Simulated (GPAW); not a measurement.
Entries from a set of simulations; values are calculated unless marked as measured.

```cif
data_brh4
_symmetry_space_group_name_H-M 'P 1'
_symmetry_Int_Tables_number 1
_cell_length_a 2.6870
_cell_length_b 2.6870
_cell_length_c 25.5173
_cell_angle_alpha 90.000
_cell_angle_beta 90.000
_cell_angle_gamma 90.000
_cell_volume 184.23
loop_
_atom_site_label
_atom_site_type_symbol
_atom_site_fract_x
_atom_site_fract_y
_atom_site_fract_z
_atom_site_occupancy
Rh1 Rh 0.50000 0.50000 0.35270 1
Rh2 Rh 0.00000 0.00000 0.42716 1
Rh3 Rh 0.50000 0.50000 0.50179 1
Rh4 Rh 0.00000 0.00000 0.58349 1
B5 B 0.50000 0.00000 0.63858 1
_calc_subject 'B/Rh(100): simulated STM images'
_calc_method 'GPAW, PAW setups; slab in vacuum (and 1 further level or step)'
_calc_program 'GPAW 26.7.0'
_calc_settings_of_one_run 'mode pw, cutoff 500 eV, PBE, k mesh (12, 12), fermi-dirac smearing, smearing width 0.1 eV, nbands 200, dipole on, probe 6.8 Å, height 4 Å, STM (-1, 1) V'
_calc_cost '3 runs, 1.9 h in all on 1 thread of Arm Neoverse V1, shared host (the runs of this entry)'
_calc_notes 'The images are of Tersoff-Hamann type: an s-wave tip, no tip-sample forces, heights closer than in a microscope. The in-plane lattice was kept as typed, which isn’t the functional’s own and leaves some strain; spin-orbit coupling and temperature are left out.'
_calc_work_function_upper_and_lower_face '4.873 and 4.970 eV'
_calc_dipole_along_the_normal '0.00388 e Å'
_calc_corrugation_at_minus_1_v '0.140 Å'
_calc_corrugation_at_1_v '0.0846 Å'
```

[Logs are printed without paths, hosts, clocks, repeated set-up lines and the standing remarks that a program may print on its own settings, such as how far it seeks lower states.]

[Hosts, paths, dates, database ids (printed as entryN), source tags and the programs' standing remarks are cut or masked in the printed files.]
